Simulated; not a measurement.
## Ga2Se2 bilayer (AB) in a perpendicular field

The cell holds 8 atoms: 4 Se and 4 Ga. Cell: a = 3.575 Å, b = 3.575 Å, c = 30.194 Å, α = 90.0°, β = 90.0°, γ = 120.0°. Regions: layer 1: Ga2Se2, 4 atoms (2 Se and 2 Ga); layer 2: Ga2Se2, 4 atoms (2 Se and 2 Ga). Vacuum lies along c.

```
method                                                  : plane-wave DFT, RPBE-D3(BJ), built-in PAW (and 4 further levels or steps)
program                                                 : unnamed code
settings of one run                                     : cutoff 420 eV, 12×12×1 k-mesh, smearing width 0.02585 eV, 2 layers, stack Ga2Se2 bilayer (AB)
cost                                                    : 13 runs, 9.2 min in all on 8 threads of Arm Neoverse V2, shared host (the runs of this entry)
notes                                                   : The program’s warnings: xc potential rough in thin density. Semilocal functionals give gaps that are too small, and excitons are not included. The field series itself is without spin-orbit coupling. RPBE with D3(BJ) overbinds, and the relaxed cell is some per cent too small.
gap without field                                       : 1.54 eV
ionisation energy, upper face                           : 5.08 eV
electron affinity, upper face                           : 3.53 eV
step between the vacuum levels                          : -0.0854 eV
equivalent conductor thickness, atoms held              : 13.5 Å
equivalent conductor thickness, atoms relaxed           : 13.6 Å
largest split over 2k that stays linear in k at 0 V/Å   : 0.0690 eV Å
largest split over 2k that stays linear in k at 0.2 V/Å : 0.0690 eV Å
```

The induced dipole equals that of a perfect conductor 13.50 Å thick, while the outer atoms lie 12.19 Å apart; an out-of-plane ε follows only once a thickness t is chosen, by 1 − 1/ε = 13.50 Å / t. The two faces differ: the vacuum level above lies 0.09 eV lower than the one below.

[Logs are printed without paths, hosts, clocks, repeated set-up lines and the standing remarks that a program may print on its own settings, such as how far it seeks lower states.]

[Hosts, paths, dates, database ids (printed as entryN), source tags and the programs' standing remarks are cut or masked in the printed files.]

[Maps of the electrostatic potential energy from the program leave out the sawtooth potential of an applied field or a dipole correction, so their vacuum need not be flat; planar profiles and work functions include it.]
